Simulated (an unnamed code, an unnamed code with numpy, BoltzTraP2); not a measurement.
## What limits the mobility in NaTlF2 (invented, CuAu-ordered zincblende type)

Wanted: Fröhlich constants, polaron energies and a first estimate of mobilities in NaTlF2 (invented, CuAu-ordered zincblende type). The cell was relaxed beforehand at this level; its volume lies 12.6 % under that of the starting entry.

Calculated with the unnamed code; DFT LDA, scalar-relativistic, plane waves, PAW.

### Step 1. Starting point

The structure is tetragonal, space group P-4m2 (No. 115). The conventional cell has a = 3.688 Å, b = 3.688 Å, c = 5.717 Å, α = 90.00°, β = 90.00°, γ = 90.00°. Na has 4 F at 2.17 Å nearest. Tl has 4 F at 2.52 Å nearest. Nearest to F lie 2 Na at 2.17 Å and 2 Tl at 2.52 Å. Farther neighbours and most contacts between anions are not listed.

### Step 2. Tighter thresholds

The runs that follow take small differences, which need a base closer to rest than an ordinary relaxation gives.

Input file input.yaml:

```yaml
crystal:
  lattice:
    - [3.6882508104, 0.0, 0.0]
    - [0.0, 3.6882508104, 0.0]
    - [0.0, 0.0, 5.7170091908]
  atoms:
    - { symbol: Na, position: [0.0, 0.0, 0.0] }
    - { symbol: Tl, position: [0.5, 0.5, 0.5] }
    - { symbol: F, position: [0.0, 0.5, 0.2007173568] }
    - { symbol: F, position: [0.5, 0.0, 0.7992826432] }
kpoints:
  mp_grid: { grid: [8, 8, 6] }
hamiltonian:
  xc: lda
scf:
  occupations: { method: fixed }
output:
  forces: true
  stress: true
  eigenvalues: true
relax:
  adjacent_minimum: "off"
  f_tol: 0.001
  max_steps: 60
  cell: { stress_tol: 0.01 }
```

Launch:

```console
$ dft run input.yaml --threads 2 --pin off --max-ram 5120MiB --backend cpu --events-out ev --progress --plain --runs-dir out
```

Numbers of over 12 decimals in the logs are rounded to 6 here.

The log of the run:

```text
Engine: dft, aarch64-unknown-linux-gnu
Pseudopotentials: kind: paw
Pseudopotential: Na, paw, valence charge 9, recommended cutoff 420 eV (normal), Na.paw
Pseudopotential: Tl, paw, valence charge 13, recommended cutoff 420 eV (normal), Tl.paw
Pseudopotential: F, paw, valence charge 7, recommended cutoff 420 eV (normal), F.paw
Functional definition: SPW92
  exchange = slater_x
  correlation = pw_c
[...]
F+E_penalty+E_count = -14203.32517778 eV   max|allowed force component| = 1.532e-4 eV/Å   (the final SCF, on the basis selected at the relaxed cell)
  cell:  # Å, volume = 77.6629 Å³
    - [3.672201, 0.0, 0]
    - [0.0, 3.672201, 0.0]
    - [0, 0.0, 5.759180]
  atoms:
    - { symbol: Na, position: [0, 0.0, 0] }
    - { symbol: Tl, position: [0.500000, 0.500000, 0.500000] }
    - { symbol: F, position: [0, 0.500000, 0.201350] }
    - { symbol: F, position: [0.500000, 0.0, 0.798650] }
[key lines of the parts left out:]
SCF converged after 6 iterations
Free energy (F): -14203.325178 eV
Fermi energy:    3.418788 eV
P = ⅓ Tr σ = -0.0018 GPa (-0.018 kbar)
```

It took 32 s on 2 threads of Arm Neoverse V2, shared host; peak memory 0.41 GiB; 63 s of CPU time.

Relaxation path:

```
step  energy less that of the first step (eV)  largest force component (eV/Å)  pressure (GPa)  volume (Å³)
   1                                   0.0000                          0.0028           -0.01        77.77
   2                                  -0.0001                          0.0009            0.00        77.75
   3                                  -0.0003                          0.0003            0.01        77.70
  4*                                  -0.0001                          0.0003            0.00        77.70
   5                                  -0.0002                          0.0002            0.00        77.68
  6*                                  -0.0001                          0.0001            0.00        77.68
   7                                  -0.0002                          0.0002            0.00        77.66
  8*                                   0.0000                          0.0002            0.00        77.66
```

Relaxation steps marked * repeat the geometry before them on a plane-wave basis chosen anew for their cell, so energy and pressure can jump there.

The run keeps the 8 symmetry operations that it works with, so distortions that break them were not tested.

```
conventional cell, symmetrised  before  after  change
                         a (Å)   3.688  3.672  -0.4 %
                         b (Å)   3.688  3.672  -0.4 %
                         c (Å)   5.717  5.759  +0.7 %
              volume (Å³/atom)   19.44  19.42  -0.1 %
```

Final coordinates:

```cif
data_structure
_symmetry_space_group_name_H-M 'P 1'
_symmetry_Int_Tables_number 1
_cell_length_a 3.6722
_cell_length_b 3.6722
_cell_length_c 5.7592
_cell_angle_alpha 90.000
_cell_angle_beta 90.000
_cell_angle_gamma 90.000
_cell_volume 77.66
loop_
_atom_site_label
_atom_site_type_symbol
_atom_site_fract_x
_atom_site_fract_y
_atom_site_fract_z
_atom_site_occupancy
Na1 Na 0.00000 0.00000 0.00000 1
Tl2 Tl 0.50000 0.50000 0.50000 1
F3 F 0.00000 0.50000 0.20135 1
F4 F 0.50000 0.00000 0.79865 1
```

Numbers from this step:

| Property | Result |
| --- | --- |
| free energy | -14203.3252 eV |
| pressure | -0.001795 GPa |
| energy per atom | -3550.8313 eV |
| volume per atom | 19.42 Å³ |
| VBM k | -0.5, -0.5, -0.5 |
| CBM k | 0, -0.5, 0 |
| gap on the ground-state mesh | 2.164 eV |
| direct gap on the ground-state mesh | 2.987 eV |

The cell shrank by 0.1 % in volume.

### Step 3. Effective masses

The curvature is taken from levels at small steps around each extremum, in 13 directions and at two step lengths.

Input file input.yaml:

```yaml
crystal:
  lattice:
    - [3.6722013374, 0.0, 0.0]
    - [0.0, 3.6722013374, 0.0]
    - [0.0, 0.0, 5.7591802613]
  atoms:
    - { symbol: Na, position: [0.0, 0.0, 0.0] }
    - { symbol: Tl, position: [0.5, 0.5, 0.5] }
    - { symbol: F, position: [0.0, 0.5, 0.201350438] }
    - { symbol: F, position: [0.5, 0.0, 0.798649562] }
kpoints:
  mp_grid: { grid: [8, 8, 6] }
hamiltonian:
  xc: lda
scf:
  occupations: { method: gaussian, width: 0.01 }
  n_extra_bands: 10
output:
  eigenvalues: true
  eigenstates:
    kpoints:
      - [0.0, -0.5, 0.0]
      - [0.004675592, -0.5, 0.0]
      - [0.0, -0.495324408, 0.0]
      - [0.0, -0.5, 0.007332816]
      - [0.003306143, -0.496693857, 0.0]
      - [0.003306143, -0.503306143, 0.0]
      - [0.003306143, -0.5, 0.005185084]
      - [0.003306143, -0.5, -0.005185084]
      [... 151 more points cut here ...]
checkpoint:
  read: start.run
  write: ck
  compress: false
  write_wavefunctions: false
  write_every: 100000
```

The log of the run:

```text
[...]
Crystal: 4 atoms, lattice volume = 77.663 Å³
Basis set: ecut = 420 eV, 1515 PW (Γ)
Bands: 28, of which v1, the nominal top of the filled ones, is band 18 counted from 1 (17 counted from 0)
Symmetry: 8 space group operations
[...]
k-points: 60 of 384 (time reversal used)
[...]
--- Band table (eV; the first three rows and the last of 60) ---
  k-point 0: bands = [... 14 lower, 0.3171, 0.6660, 0.6660, 1.2143, 7.3274, 9.5534, 11.3189, 11.3189, ... 6 higher]
  k-point 1: bands = [... 14 lower, 0.3044, 0.6463, 0.6463, 1.4275, 6.8745, 10.1211, 11.3090, 11.3090, ... 6 higher]
  k-point 2: bands = [... 14 lower, 0.3543, 0.5979, 0.5979, 1.8139, 6.1867, 11.1760, 11.2893, 11.2893, ... 6 higher]
  k-point 59: bands = [... 14 lower, 0.0864, 0.0864, 0.2909, 3.4188, 6.9917, 6.9917, 10.6830, 10.8681, ... 6 higher]
[key lines of the parts left out:]
SCF converged after 2 iterations
Free energy (F): -14203.325178 eV
Fermi energy:    4.500602 eV
```

Wall time 15 s (2 threads); peak memory 0.41 GiB; 29 s of CPU time.

This step gave:

```yaml
gap: 2.164 eV
least_direct_gap_at_the_extrema: 2.987 eV
```

Principal masses from central differences at 0.008 and 0.03 1/Å; none where several bands meet, where no mass tensor could be fitted or where the gap at the point is too small for a parabola. Band extrema:

```
      band  point    k1    k2    k3  valleys in the zone  degeneracy  E - E_VBM (eV)  direct gap there (eV)  m1 (m_e)  m2 (m_e)  m3 (m_e)  DOS mass of one valley (m_e)  conductivity mass (m_e)  non-parabolicity (1/eV)
conduction      X     0  -0.5     0                    2           1           2.164                  2.987     0.294      1.48      2.67                          1.05                    0.674                        -
conduction      Z     0     0  -0.5                    1           1           2.461                  3.871     0.381     0.566     0.566                         0.496                    0.487                        -
   valence      A  -0.5  -0.5  -0.5                    1           1               0                  3.573     0.823     0.823      4.12                          1.41                     1.12                        -
```

The refined gap is 2.164 eV, within a few meV of the value on the ground-state mesh. Spin–orbit coupling is left out, and with these heavy atoms it can move the edges and change the masses.

### Step 4. Deformation potentials

Levels of different cells share no zero. Differences between bands need none; single edges are taken against the potential at the nuclei and a deep semicore band.

This step: DFT LDA, scalar-relativistic, plane waves, PAW (unnamed code with numpy post-processing).

Numbers from this step:

```yaml
modulus_for_uniform_scaling_voigt: 36.5 GPa
conduction_volume_potential: 2.811 eV, from the deepest semicore band
valence_volume_potential: -1.011 eV, from the deepest semicore band
longitudinal_constants: 42.1, 42.1, 48.2 GPa, along x, y and z of the run's Cartesian frame, ions relaxed
effective_acoustic_potentials: 3.06, 0.92 eV, electrons and holes, as the scattering model takes them: the volume part, with a shear part where a uniaxial potential or b and d were obtained; below cubic symmetry the r.m.s. over the strain directions that were run, each counted once
bulk_modulus: 32 GPa
volume_deformation_potential_of_the_gap: 3.822 eV, dE_gap/dlnV
pressure_coefficient_of_the_gap: -190 meV/GPa
```

Central differences at +-0.005; hydro per unit volume strain; mean over a degenerate set; potential at the nuclei: smooth potential under a Gaussian of 0.2 Å, mean over atoms; neither reference gives absolute potentials. Deformation, by row:

```
strain        band  point  kx (Å⁻¹)  ky (Å⁻¹)  kz (Å⁻¹)  dE/d(strain), from the electrostatic potential at the nuclei (eV)  the same from the deepest semicore band (eV)  lowest branch less the mean (eV)  highest branch less the mean (eV)
 hydro  conduction      X         0    -0.856         0                                                              0.411                                         2.811                                 -                                  -
 hydro  conduction      Z         0         0    -0.545                                                             -0.864                                         1.536                                 -                                  -
 hydro     valence      A    -0.856    -0.856    -0.545                                                             -3.411                                        -1.011                                 -                                  -
    xx  conduction      X         0    -0.856         0                                                              0.782                                         3.346                                 -                                  -
    xx  conduction      X    -0.856         0         0                                                              2.483                                         5.047                                 -                                  -
    xx  conduction      Z         0         0    -0.545                                                             -0.798                                         1.766                                 -                                  -
    xx     valence      A    -0.856    -0.856    -0.545                                                             -3.214                                         -0.65                                 -                                  -
    zz  conduction      X         0    -0.856         0                                                             -1.647                                         0.648                                 -                                  -
    zz  conduction      Z         0         0    -0.545                                                             -0.966                                         1.329                                 -                                  -
    zz     valence      A    -0.856    -0.856    -0.545                                                             -3.417                                        -1.121                                 -                                  -
```

One per cent more volume, by uniform scaling, moves the gap of 2.16 eV by +38 meV.

### Step 5. Linear response at Γ

Polar scattering is set by the two dielectric constants and the longitudinal optical modes, which linear response at the zone centre gives.

This step: DFT LDA, scalar-relativistic, plane waves, PAW (unnamed code).

input.yaml, the sections that differ from step 3:

```yaml
scf:
  occupations: { method: fixed }
output:
  eigenvalues: true
phonons:
  method: dfpt
  dielectric: true
  rigid_motions: translations
# crystal, kpoints, hamiltonian: as in step 3
# checkpoint: removed
```

The log of the run:

```text
[...]
Crystal: 4 atoms, lattice volume = 77.663 Å³
Basis set: ecut = 420 eV, 1515 PW (Γ), exchange–correlation on 50×50×80 points (8 copies of the dense FFT grid, shifted against one another)
Bands: 22, of which v1, the nominal top of the filled ones, is band 18 counted from 1 (17 counted from 0)
[... 1 set-up line as in the run before ...]
k-points: 196 of 384 (irreducible under 1 space group operation, time reversal used)
[...]
optical modes at Γ + LO–TO along q̂ = [1.0000, 0.0000, 0.0000]:
      ω (cm⁻¹)  modes    IR ((D/Å)²/amu)
[...]
optical modes at Γ + LO–TO along q̂ = [0.0000, 1.0000, 0.0000]:
      ω (cm⁻¹)  modes    IR ((D/Å)²/amu)
[...]
optical modes at Γ + LO–TO along q̂ = [0.0000, 0.0000, 1.0000]:
      ω (cm⁻¹)  modes    IR ((D/Å)²/amu)
[...]
182.36      1             0.1238
        289.39      1             0.0000
        300.16      2             3.1733
        364.81      1             6.6345
[key lines of the parts left out:]
SCF converged after 8 iterations
Free energy (F): -14203.325178 eV
Fermi energy:    3.418790 eV
```

It took 2.5 min on 2 threads; peak memory 1.4 GiB; 4.9 min of CPU time.

This step gave:

```yaml
point_group: -42m
```

ε∞:

```
3.29 0.00 0.00
0.00 3.29 0.00
0.00 0.00 2.62
```

ε₀ (ions relaxed, fixed cell):

```
9.66 0.00 0.00
0.00 9.66 0.00
0.00 0.00 5.98
```

Born charge (rows field, columns displacement) (e), principal values of the symmetric part by kind of site:

```
atom  atoms with these values    low  middle   high   mean
 Na1                        1   1.00    1.00   1.29   1.10
 Tl2                        1   1.30    1.30   1.53   1.38
  F3                        2  -1.75   -1.41  -0.56  -1.24
```

In full for F3:

```
-1.75  0.00  0.00
 0.00 -0.56  0.00
 0.00  0.00 -1.41
```

Transverse modes. Lines of the infrared spectrum (strongest = 100):

```
position (cm⁻¹)  label  IR intensity ((D/A)^2/amu), degenerate modes summed, relative
             52      E                                                            6.5
            163      E                                                            100
            171     B2                                                             15
            257     B2                                                             82
            289     A1                                                            0.0
            300      E                                                             46
```

No LO-TO term; unit eigenvectors of the mass-weighted matrix. Modes at Γ, with each element's share of the kinetic energy:

```
mode  frequency (cm⁻¹)  symmetry  Na %  Tl %  F %
   1               0.0         -     9    77   14
   2               0.0         -     9    77   14
   3               0.0         -     9    77   14
   4              51.9         E    43    13   44
   5              51.9         E    43    13   44
   6             162.9         E     1    10   89
   7             162.9         E     1    10   89
   8             171.2        B2    30    23   47
   9             257.1        B2    61     0   39
  10             289.4        A1     0     0  100
  11             300.2         E    47     0   53
  12             300.2         E    47     0   53
```

Displacements in mode 4 (51.9 cm⁻¹), the largest set to 1:
```
Na1  0.49  0.94  0.00
Tl2 -0.09 -0.17  0.00
F3  -0.16  1.00  0.00
F4   0.53 -0.30  0.00
```

Displacements in mode 10 (289.4 cm⁻¹), the largest set to 1:
```
Na1  0.00  0.00  0.00
Tl2  0.00  0.00  0.00
F3   0.00  0.00 -1.00
F4   0.00  0.00  1.00
```

The ions raise the dielectric constant from 3.07 to 8.43, as means over the axes. At Γ itself the modes leave out the LO-TO term; with it the longitudinal polar modes lie above their transverse partners.

### Step 6. Polaron and mobility models

The masses and dielectric data now enter closed formulas: Feynman's polaron for polar coupling.

This step: DFT LDA, scalar-relativistic, plane waves, PAW (unnamed code with numpy post-processing).

Isotropic Froehlich model, one effective LO mode; binding, v, w, mass and radius near 0 K, while the mobility takes v and w at 300 K. Polarons, by row:

```
 carrier  Froehlich alpha  alpha hw (meV)  Feynman binding energy (meV)     v     w  model mass v²/w² (band masses)  radius (Å)  Hellwarth mobility at 300 K (cm²/Vs)
electron             4.14             149                           160  3.68  2.28                            2.61        11.5                                  5.14
    hole             4.79             173                           188  3.93  2.13                             3.4        9.01                                   2.2
```

Polar modes alone. Electron mobility, Hellwarth polaron against temperature:

```
temperature (K)  electron mobility, Hellwarth polaron (cm²/Vs)
            100                                           41.2
            150                                           13.5
            200                                           8.09
            300                                           5.14
            400                                           4.24
            500                                            3.8
            700                                           3.36
```

Polar modes alone. Hole mobility, Hellwarth polaron against temperature:

```
temperature (K)  hole mobility, Hellwarth polaron (cm²/Vs)
            100                                         18
            150                                        5.8
            200                                       3.43
            300                                        2.2
            400                                       1.85
            500                                       1.69
            700                                       1.53
```

Formulas: α = (e²/4πε₀ħ)(1/ε∞ − 1/ε₀)√(m/2ħω) with the density-of-states mass of one valley; Feynman's variational v and w at temperature (Ōsaka), with Hellwarth's mobility on the conductivity mass; acoustic rate ∝ D² kT g(E)/C; Brooks–Herring impurities; elastic rates added at each energy, and the polar term solved with its in-scattering on Rode's ladder of energies E ± ħω; hydrogenic level 13.6 eV · m/ε₀² on the conductivity mass.

The models took:

| Item | Value |
| --- | --- |
| masses from | DFT LDA, scalar-relativistic, plane waves, PAW  |
| coupling from | DFT LDA, scalar-relativistic, plane waves, PAW  |
| ε∞ | 3.065  |
| ε static | 8.433  |
| LO energy | 36.06 meV, effective (Hellwarth-Biaggio B) |
| longitudinal modulus | 44.1 GPa |
| potential reference | deepest semicore band  |
| electron DOS mass | 1.05 m_e, one valley and band |
| electron conductivity mass | 0.674 m_e |
| electron valleys or bands | 2  |
| hole DOS mass | 1.41 m_e, one valley and band |
| hole conductivity mass | 1.12 m_e |
| hole valleys or bands | 1  |

### Step 7. Outcome

* electron polaron: α = 4.14, binding 160 meV, Hellwarth mobility (polar modes) 5.14 cm²/Vs at 300 K
* hole polaron: α = 4.79, binding 188 meV, Hellwarth mobility (polar modes) 2.2 cm²/Vs at 300 K

What this shows: Both carriers couple with intermediate strength, and form large polarons of raised mass. No relaxation-time mobility is given for the electron: its polar coupling is too strong for a scattering picture. No relaxation-time mobility is given for the hole: its polar coupling is too strong for a scattering picture. The continuum model cannot tell whether a carrier traps itself on a few atoms, as holes do in many halides and oxides. The pressure coefficient in the table follows from the strain along each axis, since pressure strains this cell unevenly. The masses differ strongly by direction, which one averaged mobility hides. These are closed-form models on parabolic, isotropic bands, good for trends. They leave out intervalley, optical deformation and piezoelectric scattering, so where polar coupling is weak the mobilities can be several times too high, for holes up to ten times. Semilocal functionals usually give gaps that are too small, and light masses that are too light along with them. Spin–orbit coupling is left out, which can shift and split bands of the heavier elements. The structure was built on a prototype and is not known to exist; its stability against other structures was not tested. Heavy hole masses rest on level differences of a few meV, which the changing plane-wave count disturbs at this cutoff; they can be off by a quarter. Below cubic symmetry pressure strains the axes unequally, so the pressure coefficient is built from the potentials along the axes and differs from −a/B.

[Launcher and loader lines and one remark on files are left out of these logs.]

[Logs are printed without paths, hosts, clocks, repeated set-up lines and the standing remarks that a program may print on its own settings, such as how far it seeks lower states.]

[Hosts, paths, dates, database ids (printed as entryN), source tags and the programs' standing remarks are cut or masked in the printed files.]
